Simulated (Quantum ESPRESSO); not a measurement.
# 1T-BiTeBr, 1 layer, stepped through biaxial strain, part 4 of 10

Wanted: a table for 1T-BiTeBr, 1 layer against biaxial strain, and what can be fitted to it.

Quantum ESPRESSO 7.5; plane-wave DFT, PBE, GBRV ultrasoft pseudopotentials.

So far. Step 2 (Variable-cell relaxation of the reference):  The last row is no step: it is a fresh SCF in the final cell with a new plane-wave basis, +0 meV from the row before. Step 3 (Relaxation with pw.x, -4 %): The relaxation lowers the energy by 15 meV an atom.

### 6. Band structure, -4 %

Bands along a path place the edges.

File m0.bands.in:

```
&control
  prefix = 'm0.bands'
  outdir = './out'
  pseudo_dir = './pseudo'
  calculation = 'bands'
  tefield = .true.
  dipfield = .true.
/
&system
  ibrav = 0
  nat = 3
  ntyp = 3
  ecutwfc = 40
  ecutrho = 200
  occupations = 'smearing'
  smearing = 'fd'
  degauss = 0.002
  edir = 3
  emaxpos = 0.97
  eopreg = 0.04
  eamp = 0.0
  nbnd = 20
/
&electrons
  conv_thr = 1e-07
  mixing_beta = 0.4
  electron_maxstep = 120
  mixing_mode = 'plain'
/
ATOMIC_SPECIES
  Br  79.9040  br_pbe_v1.4.uspp.F.UPF
  Bi  208.9804  bi_pbe_v1.uspp.F.UPF
  Te  127.6000  te_pbe_v1.uspp.F.UPF
CELL_PARAMETERS angstrom
  4.16974359360000 0.00000000000000 0.00000000000000
  -2.08487179680000 3.61110387936000 0.00000000000000
  0.00000000000000 0.00000000000000 18.11082310000000
ATOMIC_POSITIONS crystal
  Br  0.666666666700 0.333333333300 0.394206060800
  Bi  0.000000000000 0.000000000000 0.499836111600
  Te  0.333333333300 0.666666666700 0.600917426800
K_POINTS crystal_b
4
  0.0000000000 0.0000000000 0.0000000000 12
  0.5000000000 0.0000000000 0.0000000000 12
  0.3333333333 0.3333333333 0.0000000000 12
  0.0000000000 0.0000000000 0.0000000000 1
```

Started as:

```console
> cp -r out/m0.scf.save out/m0.bands.save
> cp out/m0.scf.xml out/m0.bands.xml
> OMP_NUM_THREADS=1 mpirun -n 4 pw.x -nk 4 -in m0.bands.in > m0.bands.out
```

Log:

```text
[banner, memory and clock lines left out]
Program PWSCF v.7.5 starts

          URL

     Presently no symmetry can be used with electric field

     Atomic positions and unit cell read from directory:
     ./out/m0.bands.save/

     G-vector sticks info

     bravais-lattice index     =            0
     lattice parameter (alat)  =       7.8797  a.u.
     unit-cell volume          =    1840.2809 (a.u.)^3
     number of atoms/cell      =            3
     number of atomic types    =            3
     number of electrons       =        28.00
     number of Kohn-Sham states=           20
     kinetic-energy cutoff     =      40.0000  Ry
     charge density cutoff     =     200.0000  Ry
     Exchange-correlation= SLA  PW   PBE  PBE
                           (   1   4   3   4   0   0   0)

     celldm(1)=   7.879673  celldm(2)=   0.000000  celldm(3)=   0.000000
     celldm(4)=   0.000000  celldm(5)=   0.000000  celldm(6)=   0.000000

     crystal axes: (cart. coord. in units of alat)
               a(1) = (   1.000000   0.000000   0.000000 )
               a(2) = (  -0.500000   0.866025   0.000000 )
               a(3) = (   0.000000   0.000000   4.343390 )

     reciprocal axes: (cart. coord. in units 2 pi/alat)
               b(1) = (  1.000000  0.577350 -0.000000 )
               b(2) = (  0.000000  1.154701  0.000000 )
               b(3) = (  0.000000 -0.000000  0.230235 )

     PseudoPot. # 1 for Br read from file:
     ./pseudo/br_pbe_v1.4.uspp.F.UPF
     Pseudo is Ultrasoft + core correction, Zval =  7.0
     Generated by new atomic code, or converted to UPF format
     Using radial grid of  879 points,  6 beta functions with:
                l(1) =   0
                l(2) =   0
                l(3) =   1
                l(4) =   1
                l(5) =   2
                l(6) =   2
     Q(r) pseudized with  8 coefficients,  rinner =    1.100   1.100   1.100
                                                       1.100   1.100

     PseudoPot. # 2 for Bi read from file:
     ./pseudo/bi_pbe_v1.uspp.F.UPF
     Pseudo is Ultrasoft + core correction, Zval = 15.0
     Generated by new atomic code, or converted to UPF format
     Using radial grid of  899 points,  6 beta functions with:
                l(1) =   0
                l(2) =   0
                l(3) =   1
                l(4) =   1
                l(5) =   2
                l(6) =   2
     Q(r) pseudized with  6 coefficients,  rinner =    1.000   1.000   1.000
                                                       1.000   1.000

     PseudoPot. # 3 for Te read from file:
     ./pseudo/te_pbe_v1.uspp.F.UPF
     Pseudo is Ultrasoft + core correction, Zval =  6.0
     Generated by new atomic code, or converted to UPF format
     Using radial grid of  891 points,  5 beta functions with:
                l(1) =   0
                l(2) =   0
                l(3) =   1
                l(4) =   1
                l(5) =   2
     Q(r) pseudized with  6 coefficients,  rinner =    1.800   1.800   1.800
                                                       1.800   1.800

     atomic species   valence    mass     pseudopotential
     Br                7.00    79.90400     Br( 1.00)
     Bi               15.00   208.98040     Bi( 1.00)
     Te                6.00   127.60000     Te( 1.00)

     No symmetry found

   Cartesian axes

     site n.     atom                  positions (alat units)
         1        Br     tau(   1) = (   0.5000000   0.2886751   1.7121907  )
         2        Bi     tau(   2) = (   0.0000000   0.0000000   2.1709832  )
         3        Te     tau(   3) = (  -0.0000000   0.5773503   2.6100188  )

     number of k points=    37  Fermi-Dirac smearing, width (Ry)=  0.0020
                       cart. coord. in units 2pi/alat
        k(    1) = (   0.0000000   0.0000000   0.0000000), wk =   0.0540541
        k(    2) = (   0.0416667   0.0240563   0.0000000), wk =   0.0540541
        k(    3) = (   0.0833333   0.0481125   0.0000000), wk =   0.0540541
        k(    4) = (   0.1250000   0.0721688   0.0000000), wk =   0.0540541
        k(    5) = (   0.1666667   0.0962250   0.0000000), wk =   0.0540541
        k(    6) = (   0.2083333   0.1202813   0.0000000), wk =   0.0540541
        k(    7) = (   0.2500000   0.1443376   0.0000000), wk =   0.0540541
        k(    8) = (   0.2916667   0.1683938   0.0000000), wk =   0.0540541
        k(    9) = (   0.3333333   0.1924501   0.0000000), wk =   0.0540541
        k(   10) = (   0.3750000   0.2165064   0.0000000), wk =   0.0540541
        k(   11) = (   0.4166667   0.2405626   0.0000000), wk =   0.0540541
        k(   12) = (   0.4583333   0.2646189   0.0000000), wk =   0.0540541
        k(   13) = (   0.5000000   0.2886751   0.0000000), wk =   0.0540541
        k(   14) = (   0.4861111   0.3127314   0.0000000), wk =   0.0540541
        k(   15) = (   0.4722222   0.3367877   0.0000000), wk =   0.0540541
        k(   16) = (   0.4583333   0.3608439   0.0000000), wk =   0.0540541
        k(   17) = (   0.4444444   0.3849002   0.0000000), wk =   0.0540541
        k(   18) = (   0.4305556   0.4089564   0.0000000), wk =   0.0540541
        k(   19) = (   0.4166667   0.4330127   0.0000000), wk =   0.0540541
        k(   20) = (   0.4027778   0.4570690   0.0000000), wk =   0.0540541
        k(   21) = (   0.3888889   0.4811252   0.0000000), wk =   0.0540541
        k(   22) = (   0.3750000   0.5051815   0.0000000), wk =   0.0540541
        k(   23) = (   0.3611111   0.5292377   0.0000000), wk =   0.0540541
        k(   24) = (   0.3472222   0.5532940   0.0000000), wk =   0.0540541
        k(   25) = (   0.3333333   0.5773503   0.0000000), wk =   0.0540541
        k(   26) = (   0.3055556   0.5292377   0.0000000), wk =   0.0540541
        k(   27) = (   0.2777778   0.4811252   0.0000000), wk =   0.0540541
        k(   28) = (   0.2500000   0.4330127   0.0000000), wk =   0.0540541
        k(   29) = (   0.2222222   0.3849002   0.0000000), wk =   0.0540541
        k(   30) = (   0.1944444   0.3367877   0.0000000), wk =   0.0540541
        k(   31) = (   0.1666667   0.2886751   0.0000000), wk =   0.0540541
        k(   32) = (   0.1388889   0.2405626   0.0000000), wk =   0.0540541
        k(   33) = (   0.1111111   0.1924501   0.0000000), wk =   0.0540541
        k(   34) = (   0.0833333   0.1443376   0.0000000), wk =   0.0540541
        k(   35) = (   0.0555556   0.0962250   0.0000000), wk =   0.0540541
        k(   36) = (   0.0277778   0.0481125   0.0000000), wk =   0.0540541
        k(   37) = (   0.0000000   0.0000000   0.0000000), wk =   0.0540541

     Dense  grid:    87917 G-vectors     FFT dimensions: (  36,  36, 160)

[...]
-24.1819 -24.1705 -24.1575 -24.1530 -24.1525 -15.8056 -13.2948 -10.1268
    -4.4447  -3.8833  -3.5140  -3.0699  -2.1380  -1.9047   0.5089   1.4377
     1.7582   3.7373   4.4085   4.6666

          k = 0.2500 0.1443 0.0000 (  7850 PWs)   bands (ev):

   -24.1831 -24.1674 -24.1594 -24.1529 -24.1510 -15.7496 -13.1621 -10.2337
    -4.7577  -4.0422  -3.6308  -3.1073  -2.2319  -2.0701   0.5452   1.5285
     1.8635   3.8318   4.3727   4.7694

          k = 0.2917 0.1684 0.0000 (  7860 PWs)   bands (ev):

   -24.1845 -24.1644 -24.1613 -24.1533 -24.1490 -15.6926 -13.0113 -10.3668
    -5.0427  -4.1902  -3.7432  -3.1072  -2.3160  -2.2591   0.6040   1.5931
     1.8501   3.8240   4.4249   4.9917

          k = 0.3333 0.1925 0.0000 (  7866 PWs)   bands (ev):

   -24.1858 -24.1630 -24.1617 -24.1535 -24.1471 -15.6384 -12.8473 -10.5222
    -5.2846  -4.3090  -3.8442  -3.1053  -2.4345  -2.3877   0.6670   1.6338
     1.7663   3.7229   4.6135   5.2638

          k = 0.3750 0.2165 0.0000 (  7876 PWs)   bands (ev):

   -24.1871 -24.1644 -24.1595 -24.1536 -24.1455 -15.5910 -12.6788 -10.6897
    -5.4756  -4.3928  -3.9283  -3.1276  -2.5627  -2.4452   0.7236   1.6562
     1.6590   3.6026   4.8760   5.5638

          k = 0.4167 0.2406 0.0000 (  7880 PWs)   bands (ev):

   -24.1881 -24.1654 -24.1580 -24.1534 -24.1442 -15.5541 -12.5213 -10.8507
    -5.6126  -4.4439  -3.9911  -3.1787  -2.6301  -2.4871   0.7685   1.5612
     1.6666   3.5007   5.1801   5.8754

          k = 0.4583 0.2646 0.0000 (  7856 PWs)   bands (ev):

   -24.1887 -24.1660 -24.1572 -24.1530 -24.1434 -15.5306 -12.4013 -10.9748
    -5.6948  -4.4692  -4.0299  -3.2312  -2.6543  -2.5126   0.7979   1.4937
     1.6705   3.4341   5.5084   6.1361

          k = 0.5000 0.2887 0.0000 (  7874 PWs)   bands (ev):

   -24.1890 -24.1663 -24.1570 -24.1528 -24.1431 -15.5226 -12.3547 -11.0232
    -5.7222  -4.4765  -4.0430  -3.2527  -2.6594  -2.5211   0.8083   1.4696
     1.6714   3.4109   5.7814   5.9372

          k = 0.4861 0.3127 0.0000 (  7874 PWs)   bands (ev):

   -24.1888 -24.1662 -24.1572 -24.1529 -24.1431 -15.5218 -12.3499 -11.0269
    -5.7175  -4.4799  -4.0694  -3.2466  -2.6577  -2.5268   0.8390   1.4558
     1.6749   3.4281   5.7873   5.9475

          k = 0.4722 0.3368 0.0000 (  7870 PWs)   bands (ev):

   -24.1883 -24.1661 -24.1576 -24.1531 -24.1432 -15.5195 -12.3357 -11.0381
    -5.7033  -4.4912  -4.1407  -3.2312  -2.6753  -2.5215   0.9267   1.4158
     1.6863   3.4797   5.8047   5.9761

          k = 0.4583 0.3608 0.0000 (  7874 PWs)   bands (ev):

   -24.1874 -24.1658 -24.1582 -24.1535 -24.1433 -15.5159 -12.3122 -11.0569
    -5.6800  -4.5147  -4.2380  -3.2126  -2.7346  -2.4834   1.0585   1.3546
     1.7075   3.5665   5.8324   6.0174

          k = 0.4444 0.3849 0.0000 (  7898 PWs)   bands (ev):

   -24.1862 -24.1655 -24.1592 -24.1539 -24.1434 -15.5110 -12.2796 -11.0834
    -5.6477  -4.5592  -4.3387  -3.1954  -2.8151  -2.4316   1.2109   1.2852
     1.7404   3.6897   5.8691   6.0636

          k = 0.4306 0.4090 0.0000 (  7896 PWs)   bands (ev):

   -24.1848 -24.1650 -24.1603 -24.1545 -24.1435 -15.5051 -12.2382 -11.1179
    -5.6071  -4.6342  -4.4236  -3.1841  -2.8939  -2.3838   1.1924   1.3852
     1.7893   3.8513   5.9127   6.1060

          k = 0.4167 0.4330 0.0000 (  7890 PWs)   bands (ev):

   -24.1831 -24.1644 -24.1615 -24.1551 -24.1436 -15.4986 -12.1886 -11.1604
    -5.5589  -4.7327  -4.4926  -3.1850  -2.9526  -2.3493   1.1154   1.5251
     1.8606   4.0532   5.9602   6.1346

          k = 0.4028 0.4571 0.0000 (  7902 PWs)   bands (ev):

   -24.1813 -24.1638 -24.1630 -24.1559 -24.1437 -15.4918 -12.1315 -11.2107
    -5.5049  -4.8353  -4.5592  -3.2014  -2.9801  -2.3319   1.0461   1.6274
     1.9543   4.2966   6.0070   6.1438

          k = 0.3889 0.4811 0.0000 (  7908 PWs)   bands (ev):

   -24.1795 -24.1646 -24.1631 -24.1566 -24.1438 -15.4852 -12.0683 -11.2680
    -5.4476  -4.9264  -4.6314  -3.2246  -2.9825  -2.3316   0.9896   1.6959
     2.0521   4.5801   6.0463   6.1411

          k = 0.3750 0.5052 0.0000 (  7896 PWs)   bands (ev):

   -24.1776 -24.1662 -24.1623 -24.1574 -24.1439 -15.4792 -12.0011 -11.3304
    -5.3929  -4.9942  -4.7101  -3.2425  -2.9736  -2.3442   0.9476   1.7433
     2.1325   4.8966   6.0697   6.1407

          k = 0.3611 0.5292 0.0000 (  7884 PWs)   bands (ev):

   -24.1758 -24.1677 -24.1615 -24.1582 -24.1440 -15.4743 -11.9344 -11.3936
    -5.3510  -5.0254  -4.7925  -3.2507  -2.9631  -2.3632   0.9199   1.7765
     2.1859   5.2266   6.0712   6.1515

          k = 0.3472 0.5533 0.0000 (  7880 PWs)   bands (ev):

   -24.1743 -24.1690 -24.1607 -24.1589 -24.1440 -15.4711 -11.8784 -11.4477
    -5.3316  -5.0092  -4.8742  -3.2514  -2.9566  -2.3799   0.9050   1.7972
     2.2132   5.5117   6.0707   6.1803

          k = 0.3333 0.5774 0.0000 (  7884 PWs)   bands (ev):

   -24.1737 -24.1696 -24.1603 -24.1593 -24.1441 -15.4699 -11.8540 -11.4715
    -5.3286  -4.9591  -4.9434  -3.2500  -2.9550  -2.3868   0.9006   1.8045
     2.2205   5.6205   6.0937   6.2364

          k = 0.3056 0.5292 0.0000 (  7890 PWs)   bands (ev):

   -24.1754 -24.1681 -24.1613 -24.1584 -24.1440 -15.4755 -11.9516 -11.3757
    -5.3189  -5.0715  -4.7723  -3.2676  -2.9488  -2.3572   0.9136   1.7745
     2.2048   5.4308   5.8475   6.0559

          k = 0.2778 0.4811 0.0000 (  7866 PWs)   bands (ev):

   -24.1777 -24.1662 -24.1622 -24.1574 -24.1439 -15.4939 -12.1507 -11.1807
    -5.2772  -5.1200  -4.5595  -3.3173  -2.9141  -2.2805   0.9435   1.6944
     2.1745   5.1265   5.5129   5.7873

          k = 0.2500 0.4330 0.0000 (  7886 PWs)   bands (ev):

   -24.1796 -24.1652 -24.1627 -24.1568 -24.1442 -15.5265 -12.3758 -10.9605
    -5.2150  -5.0712  -4.3377  -3.3479  -2.8679  -2.1800   0.9823   1.5878
     2.1322   4.8093   5.3007   5.4499

          k = 0.2222 0.3849 0.0000 (  7864 PWs)   bands (ev):

   -24.1808 -24.1651 -24.1625 -24.1559 -24.1451 -15.5729 -12.6028 -10.7399
    -5.1133  -4.9485  -4.1226  -3.3122  -2.8314  -2.0718   1.0243   1.4677
     2.0796   4.5239   5.1044   5.2117

          k = 0.1944 0.3368 0.0000 (  7858 PWs)   bands (ev):

   -24.1814 -24.1660 -24.1617 -24.1551 -24.1466 -15.6304 -12.8195 -10.5339
    -4.9463  -4.7843  -3.9287  -3.1969  -2.8032  -1.9657   1.0549   1.3356
     2.0294   4.2900   4.8148   5.1608

          k = 0.1667 0.2887 0.0000 (  7866 PWs)   bands (ev):

   -24.1816 -24.1677 -24.1603 -24.1542 -24.1488 -15.6952 -13.0178 -10.3535
    -4.7182  -4.5769  -3.7682  -3.0408  -2.7432  -1.8696   1.0482   1.1969
     1.9869   4.0916   4.6165   4.9810

          k = 0.1389 0.2406 0.0000 (  7854 PWs)   bands (ev):

   -24.1813 -24.1699 -24.1585 -24.1533 -24.1512 -15.7621 -13.1924 -10.2055
    -4.4596  -4.3030  -3.6473  -2.9383  -2.5674  -1.7921   0.9815   1.0742
     1.9195   3.8981   4.5392   4.7707

          k = 0.1111 0.1925 0.0000 (  7836 PWs)   bands (ev):

   -24.1808 -24.1724 -24.1565 -24.1536 -24.1525 -15.8257 -13.3395 -10.0924
    -4.1927  -3.9768  -3.5538  -2.8697  -2.3133  -1.7444   0.8838   0.9708
     1.7610   3.7105   4.4468   4.7698

          k = 0.0833 0.1443 0.0000 (  7816 PWs)   bands (ev):

   -24.1802 -24.1750 -24.1557 -24.1544 -24.1520 -15.8810 -13.4563 -10.0120
    -3.9371  -3.6945  -3.4291  -2.7493  -2.0750  -1.7399   0.8174   0.8628
     1.4846   3.5424   4.3153   4.9225

          k = 0.0556 0.0962 0.0000 (  7812 PWs)   bands (ev):

   -24.1797 -24.1772 -24.1570 -24.1529 -24.1517 -15.9238 -13.5409  -9.9599
    -3.7809  -3.4754  -3.2689  -2.5201  -1.9018  -1.7805   0.6469   0.8662
     1.1866   3.4029   4.2132   4.7880

          k = 0.0278 0.0481 0.0000 (  7787 PWs)   bands (ev):

   -24.1793 -24.1787 -24.1578 -24.1517 -24.1514 -15.9507 -13.5922  -9.9311
    -3.7380  -3.2566  -3.1808  -2.2812  -1.8082  -1.8040   0.3633   0.9385
     1.0218   3.3057   4.1426   4.6493

          k = 0.0000 0.0000 0.0000 (  7803 PWs)   bands (ev):

   -24.1793 -24.1793 -24.1581 -24.1513 -24.1513 -15.9599 -13.6094  -9.9220
    -3.7309  -3.1566  -3.1566  -2.2162  -1.7744  -1.7744   0.2087   0.9785
     0.9785   3.2697   4.1151   4.5953

     XML data file, pseudopotentials, collected wavefunctions

                                        0.00s GPU  (     472 calls)
[key lines of the parts left out:]
Dipole field          0.0010 Ry au,
```

It took 17 s on 4 MPI ranks of Arm Neoverse V2, shared host; peak memory 0.36 GiB.

This step gave:

```
conduction bottom, on the run's zero : 0.2087 eV
```

Band numbers count within the set of bands kept for display. The electronic bands at the labelled points (eV, zero at the highest filled level of the SCF mesh; v1 is the highest filled band, c1 the lowest empty one):

```
  point     v4     v3     v2     v1    c1    c2    c3    c4
      Γ  -1.42  -0.48  -0.03  -0.03  1.95  2.72  2.72  5.01
halfway  -1.89  -1.37  -0.49  -0.33  2.29  3.27  3.60  5.57
      M  -2.30  -1.51  -0.92  -0.78  2.55  3.21  3.41  5.15
halfway  -2.75  -1.45  -1.21  -0.61  2.86  3.27  3.60  5.79
      K  -3.20  -1.51  -1.22  -0.65  2.64  3.54  3.96  7.36
halfway  -2.03  -1.30  -1.00  -0.13  2.79  2.94  3.73  5.83
      Γ  -1.42  -0.48  -0.03  -0.03  1.95  2.72  2.72  5.01
```

Along this path the valence top lies between K and Γ and the conduction bottom at Γ.

(Part 4 of 10 ends here.)

[Logs are printed without paths, hosts, clocks, repeated set-up lines and the standing remarks that a program may print on its own settings, such as how far it seeks lower states.]

[Hosts, paths, dates, database ids (printed as entryN), source tags and the programs' standing remarks are cut or masked in the printed files.]

[Maps of the electrostatic potential energy from the unnamed code leave out the sawtooth potential of an applied field or a dipole correction, so their vacuum need not be flat; planar profiles and work functions include it.]
